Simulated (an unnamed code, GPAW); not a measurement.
## stanene bilayer, AA': converging a work function

Aim: the settings at which the work function of stanene bilayer, AA' stops moving.

Calculated with GPAW 26.7.0 and the unnamed code; unnamed-code plane waves; layer without images along its normal, relaxation of atoms and in-plane cell, with D3(BJ) dispersion, in the first sound run; inputs show where later runs differ.

Report form: the programs' logs are mostly left out.

## 1. Starting point

The cell holds 4 atoms: 4 Sn. Its edges and angles: a = 4.670 Å, b = 4.670 Å, c = 22.700 Å, α = 90.0°, β = 90.0°, γ = 120.0°. Regions: layer 1: stanene, 2 atoms (2 Sn); layer 2: stanene, 2 atoms (2 Sn). Vacuum lies along c.

Structure file:

```cif
data_structure
_symmetry_space_group_name_H-M 'P 1'
_symmetry_Int_Tables_number 1
_cell_length_a 4.6700
_cell_length_b 4.6700
_cell_length_c 22.7000
_cell_angle_alpha 90.000
_cell_angle_beta 90.000
_cell_angle_gamma 120.000
_cell_volume 428.74
loop_
_atom_site_label
_atom_site_type_symbol
_atom_site_fract_x
_atom_site_fract_y
_atom_site_fract_z
_atom_site_occupancy
Sn1 Sn 0.66667 0.33333 0.39648 1
Sn2 Sn 0.33333 0.66667 0.43392 1
Sn3 Sn 0.33333 0.66667 0.56608 1
Sn4 Sn 0.66667 0.33333 0.60352 1
```

## 2. Relaxation

The atoms are relaxed first, since the surface dipole, and with it the work function, follows the positions of the outer layers.

The input, input.yaml:

```yaml
crystal:
  lattice:
    - [4.67, 0.0, 0.0]
    - [-2.335, 4.0443386357, 0.0]
    - [0.0, 0.0, 22.7000000011]
  atoms:
    - { symbol: Sn, position: [0.6666666667, 0.3333333333, 0.3964757709] }
    - { symbol: Sn, position: [0.3333333333, 0.6666666667, 0.4339207048] }
    - { symbol: Sn, position: [0.3333333333, 0.6666666667, 0.5660792952] }
    - { symbol: Sn, position: [0.6666666667, 0.3333333333, 0.6035242291] }
  periodic: [true, true, false]
kpoints:
  mp_grid: { grid: [9, 9, 1] }
hamiltonian:
  xc: pbe
  dispersion: d3bj
scf:
  occupations: { method: fermi_dirac, width: 0.05 }
relax:
  f_tol: 0.01
  max_steps: 90
  cell: {}
```

Launch:

```sh
dft run input.yaml --threads 4 --pin off --max-ram 8192MiB --backend cpu --events-out ev --progress --plain --runs-dir out
```

It took 19 s on 4 threads of AMD EPYC 9R14 (Zen 4), shared host; peak memory 1 GiB.

Step by step:

| step | energy less that of the first step (eV) | largest force component (eV/Å) | volume (Å³) |
| --- | --- | --- | --- |
| 1 | 0.0000 | 0.2547 | 627.05 |
| 2 | -0.0262 | 0.0498 | 621.79 |
| 3 | -0.0326 | 0.0435 | 614.15 |
| 4 | -0.0346 | 0.0231 | 607.50 |
| 5 | -0.0348 | 0.0084 | 607.62 |
| 6* | -0.0341 | 0.0082 | 607.62 |

Relaxation steps marked * repeat the geometry before them on a plane-wave basis chosen anew for their cell, so energy and pressure can jump there.

The run keeps the 12 symmetry operations that it works with, so distortions that break them were not tested.

| cell as run | before | after | change |
| --- | --- | --- | --- |
| a (Å) | 4.670 | 4.597 | -1.6 % |
| b (Å) | 4.670 | 4.597 | -1.6 % |

The atoms that moved most (Å, along periodic axes as changes of fractional coordinates times the final cell, across vacuum about the mean position):

| atom | dx | dy | dz | length |
| --- | --- | --- | --- | --- |
| Sn1 | 0.000 | 0.000 | -0.140 | 0.140 |
| Sn4 | 0.000 | 0.000 | 0.140 | 0.140 |
| Sn2 | 0.000 | 0.000 | 0.029 | 0.029 |
| Sn3 | 0.000 | 0.000 | -0.029 | 0.029 |

Final coordinates:

```cif
data_structure
_symmetry_space_group_name_H-M 'P 1'
_symmetry_Int_Tables_number 1
_cell_length_a 4.5971
_cell_length_b 4.5971
_cell_length_c 33.2000
_cell_angle_alpha 90.000
_cell_angle_beta 90.000
_cell_angle_gamma 120.000
_cell_volume 607.62
loop_
_atom_site_label
_atom_site_type_symbol
_atom_site_fract_x
_atom_site_fract_y
_atom_site_fract_z
_atom_site_occupancy
Sn1 Sn 0.66667 0.33333 0.26686 1
Sn2 Sn 0.33333 0.66667 0.29756 1
Sn3 Sn 0.33333 0.66667 0.38617 1
Sn4 Sn 0.66667 0.33333 0.41688 1
```

This step gave:

```yaml
free_energy: -24096.2547 eV
smearing_term_ts: 0.03280 eV
symmetry_operations: 12
```

The relaxation lowered the energy of the cell by 0.0341 eV.

## 3. Plane waves, PBE

The work function is the vacuum plateau of the electrostatic potential less the Fermi level; a dipole layer lets the two faces have plateaus of their own.

This step: GPAW, PAW setups; slab in vacuum (GPAW 26.7.0).

The cell differs from the one that the last finished run ended in (c 33.200 → 22.981 Å).

The input, run.py:

```python
import json
import numpy as np
from ase import Atoms
from gpaw import GPAW, PW

slab = Atoms(
    ['Sn', 'Sn', 'Sn', 'Sn'],
    positions=[
        [2.29853, 1.32706, 9.00000],
        [-0.00000, 2.65411, 10.01953],
        [-0.00000, 2.65411, 12.96125],
        [2.29853, 1.32706, 13.98077]],
    cell=[[4.59706, 0.0, 0.0], [-2.29853, 3.98117, 0.0], [0.0, 0.0, 22.9808]],
    pbc=[True, True, False])

slab.calc = GPAW(mode=PW(400), xc='PBE', kpts={'size': (9, 9, 1), 'gamma': True},
                 occupations={'name': 'fermi-dirac', 'width': 0.05}, nbands='200%',
                 convergence={'density': 1e-05}, maxiter=200,
                 poissonsolver={'dipolelayer': 'xy'},
                 symmetry={'tolerance': 1e-3}, txt='slab.txt')
result = {}
energy = slab.get_potential_energy()
fermi = slab.calc.get_fermi_level()
v = slab.calc.get_electrostatic_potential().mean((0, 1)) - fermi
n = slab.calc.get_pseudo_density().mean((0, 1))
L = slab.cell[2, 2]
z = np.arange(len(v)) * L / len(v)
low, high = slab.positions[:, 2].min(), slab.positions[:, 2].max()
below, above = np.interp([low - 6.8, high + 6.8], z, v)
slopes = [np.interp(x, z, np.gradient(v, z)) for x in (low - 6.8, high + 6.8)]
eps = np.array([[slab.calc.get_eigenvalues(k, s) for k in range(len(slab.calc.get_ibz_k_points()))]
                for s in range(slab.calc.get_number_of_spins())]) - fermi
top, bottom = eps[eps < 0].max(), eps[eps > 0].min()
dipole = slab.get_dipole_moment()[2]
print(f'energy {energy:.4f} eV, Fermi level {fermi:.4f} eV, dipole {dipole:.5f} e A')
print(f'potential 6.8 A off the faces, from the Fermi level: lower {below:.4f} eV, upper {above:.4f} eV')
print(f'slope of the potential there: lower {slopes[0]:.5f}, upper {slopes[1]:.5f} eV/A')
print(f'nearest levels on the mesh: {top:.4f} and {bottom:.4f} eV')
print('magnetic moment', round(slab.get_magnetic_moment(), 3))
result.update(energy=energy, fermi=fermi, dipole=dipole, below=below, above=above, slopes=slopes, edges=[top, bottom],
              z=z.tolist(), v=v.tolist(), n=n.tolist(), positions=slab.positions.tolist(),
              forces=slab.get_forces(apply_constraint=False).tolist(), moments=slab.get_magnetic_moments().tolist())
json.dump(result, open('result.json', 'w'))
```

Launch:

```sh
OMP_NUM_THREADS=1 OPENBLAS_NUM_THREADS=1 python run.py
```

Numbers from this step:

```yaml
dipole_along_the_normal: -2.58e-4 e·Å
levels_nearest_the_fermi_level_on_the_mesh: -0.007276, 0.09500 eV from the Fermi level
upper_work_function: 4.493 eV
lower_work_function: 4.490 eV
```

The electrostatic potential energy of an electron (without an applied field's), less the Fermi level, planar mean oscillates, so the rows of the table below give means over windows of 1 Å about each position, cut where the curve ends. Its maxima inside the range that stand out by 2 % of the span (Å: eV): 9.5: -9.62, 11.5: 3.20, 13.5: -9.62. Its minima: 9.1: -10.6, 9.9: -10.7, 13.1: -10.7, 13.8: -10.6.

The electrostatic potential energy of an electron (without an applied field's), less the Fermi level, planar mean by z; means over each step:

| z (Å) | electrostatic potential energy of an electron (without an applied field's), less the Fermi level, planar mean (eV) |
| --- | --- |
| 0 | 4.49 |
| 1 | 4.49 |
| 2 | 4.49 |
| 3 | 4.49 |
| 4 | 4.49 |
| 5 | 4.49 |
| 6 | 4.46 |
| 7 | 4.20 |
| 8 | 1.37 |
| 9 | -8.75 |
| 10 | -8.91 |
| 11 | 1.09 |
| 12 | 0.947 |
| 13 | -9.02 |
| 14 | -8.62 |
| 15 | 1.50 |
| 16 | 4.22 |
| 17 | 4.47 |
| 18 | 4.49 |
| 19 | 4.49 |
| 20 | 4.49 |
| 21 | 4.49 |
| 22 | 4.49 |

The pseudo valence density, planar mean oscillates, so the rows of the table below give means over windows of 1.06 Å about each position, cut where the curve ends. Its maxima inside the range that stand out by 2 % of the span (Å: e/Å³): 8.9: 0.826, 10.0: 0.854, 13.0: 0.853, 14.0: 0.826. Its minima: 9.6: 0.542, 11.5: 0.0585, 13.4: 0.542.

Pseudo valence density, planar mean against z; means over each step:

| z (Å) | pseudo valence density, planar mean (e/Å³) |
| --- | --- |
| 4.77 | 4.3e-5 |
| 5.83 | 5.7e-4 |
| 6.89 | 0.00747 |
| 7.95 | 0.0975 |
| 9.01 | 0.632 |
| 10.07 | 0.614 |
| 11.13 | 0.101 |
| 12.19 | 0.214 |
| 13.25 | 0.683 |
| 14.31 | 0.491 |
| 15.37 | 0.0423 |
| 16.43 | 0.00334 |
| 17.49 | 2.5e-4 |
| 18.55 | 1.9e-5 |

Force by atom:

| atom | x (eV/Å) | y (eV/Å) | z (eV/Å) | size |
| --- | --- | --- | --- | --- |
| Sn1 | 0.0000 | 0.0000 | -0.0424 | 0.0424 |
| Sn2 | 0.0000 | 0.0000 | -0.0756 | 0.0756 |
| Sn3 | 0.0000 | 0.0000 | 0.0756 | 0.0756 |
| Sn4 | 0.0000 | 0.0000 | 0.0424 | 0.0424 |

The potential is flat to 8.6e-5 eV/Å where it is read, so the vacuum is wide enough. The geometry is the other program's minimum (found with a dispersion term); here the largest force on a free atom is 0.076 eV/Å.

## 4. Cutoff 200

The cutoff limits how sharply the smooth valence waves can vary, which tells mostly near the atoms.

Edit run.py of step 3 so:

```diff
@@ -15,3 +15,3 @@
 
-slab.calc = GPAW(mode=PW(400), xc='PBE', kpts={'size': (9, 9, 1), 'gamma': True},
+slab.calc = GPAW(mode=PW(200), xc='PBE', kpts={'size': (9, 9, 1), 'gamma': True},
                  occupations={'name': 'fermi-dirac', 'width': 0.05}, nbands='200%',
```

The run finished. A setting was moved off its sound value on purpose, so it serves as a test and not as the result.

The fault put into the input: a cutoff under that of the base run: the energy of the cell lies 3.3 eV from the base value (ecut = 200).

The two runs compared:

| quantity | this run | sound run | difference |
| --- | --- | --- | --- |
| upper work function (eV) | 4.5019 | 4.4930 | 0.00886 |
| lower work function (eV) | 4.4985 | 4.4896 | 0.00887 |

## 5. Cutoff 300

Edit run.py of step 4 so:

```diff
@@ -15,3 +15,3 @@
 
-slab.calc = GPAW(mode=PW(200), xc='PBE', kpts={'size': (9, 9, 1), 'gamma': True},
+slab.calc = GPAW(mode=PW(300), xc='PBE', kpts={'size': (9, 9, 1), 'gamma': True},
                  occupations={'name': 'fermi-dirac', 'width': 0.05}, nbands='200%',
```

The run finished. A setting was moved off its sound value on purpose, so it serves as a test and not as the result.

The fault put into the input: a cutoff under that of the base run: the energy of the cell lies 1.8 eV from the base value (ecut = 300).

The two runs compared:

| quantity | this run | sound run | difference |
| --- | --- | --- | --- |
| upper work function (eV) | 4.4962 | 4.4930 | 0.00324 |
| lower work function (eV) | 4.4929 | 4.4896 | 0.00324 |

## 6. Cutoff 700: ecut = 700

Edit run.py of step 5 so:

```diff
@@ -15,3 +15,3 @@
 
-slab.calc = GPAW(mode=PW(300), xc='PBE', kpts={'size': (9, 9, 1), 'gamma': True},
+slab.calc = GPAW(mode=PW(700), xc='PBE', kpts={'size': (9, 9, 1), 'gamma': True},
                  occupations={'name': 'fermi-dirac', 'width': 0.05}, nbands='200%',
```

This step gave:

| Quantity | Value |
| --- | --- |
| levels nearest the Fermi level on the mesh | -0.007205, 0.09468 eV from the Fermi level |
| upper work function | 4.492 eV |
| lower work function | 4.489 eV |

The electrostatic potential energy of an electron (without an applied field's), less the Fermi level, planar mean oscillates, so the rows of the table below give means over windows of 1 Å about each position, cut where the curve ends. Its maxima inside the range that stand out by 2 % of the span (Å: eV): 9.5: -9.60, 11.5: 3.20, 13.5: -9.60. Its minima: 9.1: -10.6, 9.9: -10.7, 13.1: -10.7, 13.9: -10.6.

Table of electrostatic potential energy of an electron (without an applied field's), less the Fermi level, planar mean by z; means over each step:

z (Å), electrostatic potential energy of an electron (without an applied field's), less the Fermi level, planar mean (eV) and a bar from the least value:
```
        0        4.5 ##############################
        1        4.5 ##############################
        2        4.5 ##############################
        3        4.5 ##############################
        4        4.5 ##############################
        5        4.5 ##############################
        6        4.5 ##############################
        7        4.2 #############################
        8        1.4 #######################
        9       -8.8 #
       10       -8.9 
       11        1.1 ######################
       12        1.0 ######################
       13       -9.0 
       14       -8.6 #
       15        1.5 #######################
       16        4.2 #############################
       17        4.5 ##############################
       18        4.5 ##############################
       19        4.5 ##############################
       20        4.5 ##############################
       21        4.5 ##############################
       22        4.5 ##############################
```

The pseudo valence density, planar mean oscillates, so the rows of the table below give means over windows of 0.96 Å about each position, cut where the curve ends. Its maxima inside the range that stand out by 2 % of the span (Å: e/Å³): 9.10: 0.834, 10.05: 0.841, 12.93: 0.841, 13.88: 0.834. Its minima: 9.58: 0.543, 11.49: 0.0585, 13.41: 0.543.

The pseudo valence density, planar mean by z; means over each step:

| z (Å) | pseudo valence density, planar mean (e/Å³) |
| --- | --- |
| 4.32 | 1.3e-5 |
| 5.28 | 1.4e-4 |
| 6.24 | 0.00145 |
| 7.20 | 0.0148 |
| 8.16 | 0.159 |
| 9.12 | 0.675 |
| 10.08 | 0.635 |
| 11.04 | 0.111 |
| 12.00 | 0.126 |
| 12.96 | 0.651 |
| 13.92 | 0.665 |
| 14.88 | 0.136 |
| 15.84 | 0.0129 |
| 16.80 | 0.00127 |
| 17.76 | 1.2e-4 |
| 18.72 | 1.2e-5 |

Force by atom:

| atom | x (eV/Å) | y (eV/Å) | z (eV/Å) | size |
| --- | --- | --- | --- | --- |
| Sn1 | 0.0000 | 0.0000 | -0.0366 | 0.0366 |
| Sn2 | 0.0000 | 0.0000 | -0.0765 | 0.0765 |
| Sn3 | 0.0000 | 0.0000 | 0.0765 | 0.0765 |
| Sn4 | 0.0000 | 0.0000 | 0.0366 | 0.0366 |

The upper face's work function is 4.492 eV, against 4.493 eV in the first plane-wave PBE run at this geometry.

## 7. K mesh 3×3

The mesh in the plane samples the bands: a metal's Fermi level needs it dense, and band edges must lie on it.

Edit run.py of step 6 so:

```diff
@@ -15,3 +15,3 @@
 
-slab.calc = GPAW(mode=PW(700), xc='PBE', kpts={'size': (9, 9, 1), 'gamma': True},
+slab.calc = GPAW(mode=PW(400), xc='PBE', kpts={'size': (3, 3, 1), 'gamma': True},
                  occupations={'name': 'fermi-dirac', 'width': 0.05}, nbands='200%',
```

The run finished with changed settings (kpts = [3, 3]); it serves as a test.

Side by side:

| quantity | this run | sound run | difference |
| --- | --- | --- | --- |
| upper work function (eV) | 4.3630 | 4.4930 | -0.130 |
| lower work function (eV) | 4.3597 | 4.4896 | -0.130 |

The two runs differ clearly in the lower work function: 4.36 eV against 4.49 eV.

## 8. K mesh 5×5

Edit run.py of step 7 so:

```diff
@@ -15,3 +15,3 @@
 
-slab.calc = GPAW(mode=PW(400), xc='PBE', kpts={'size': (3, 3, 1), 'gamma': True},
+slab.calc = GPAW(mode=PW(400), xc='PBE', kpts={'size': (5, 5, 1), 'gamma': True},
                  occupations={'name': 'fermi-dirac', 'width': 0.05}, nbands='200%',
```

The run finished with changed settings (kpts = [5, 5]); it serves as a test.

The two runs compared:

| quantity | this run | sound run | difference |
| --- | --- | --- | --- |
| upper work function (eV) | 4.5778 | 4.4930 | 0.0848 |
| lower work function (eV) | 4.5745 | 4.4896 | 0.0848 |

The two runs differ clearly in the lower work function: 4.57 eV against 4.49 eV.

## 9. K mesh 14×14: kpts = [14, 14]

Edit run.py of step 8 so:

```diff
@@ -15,3 +15,3 @@
 
-slab.calc = GPAW(mode=PW(400), xc='PBE', kpts={'size': (5, 5, 1), 'gamma': True},
+slab.calc = GPAW(mode=PW(400), xc='PBE', kpts={'size': (14, 14, 1), 'gamma': True},
                  occupations={'name': 'fermi-dirac', 'width': 0.05}, nbands='200%',
```

This step gave:

```
levels nearest the Fermi level on the mesh : -0.04257, 0.04824 eV from the Fermi level
upper work function                        : 4.489 eV
lower work function                        : 4.486 eV
```

The upper face's work function is 4.489 eV, against 4.493 eV in the first plane-wave PBE run at this geometry.

[end of part 1 of 2]

[Logs are printed without paths, hosts, clocks, repeated set-up lines and the standing remarks that a program may print on its own settings, such as how far it seeks lower states.]

[Hosts, paths, dates, database ids (printed as entryN), source tags and the programs' standing remarks are cut or masked in the printed files.]
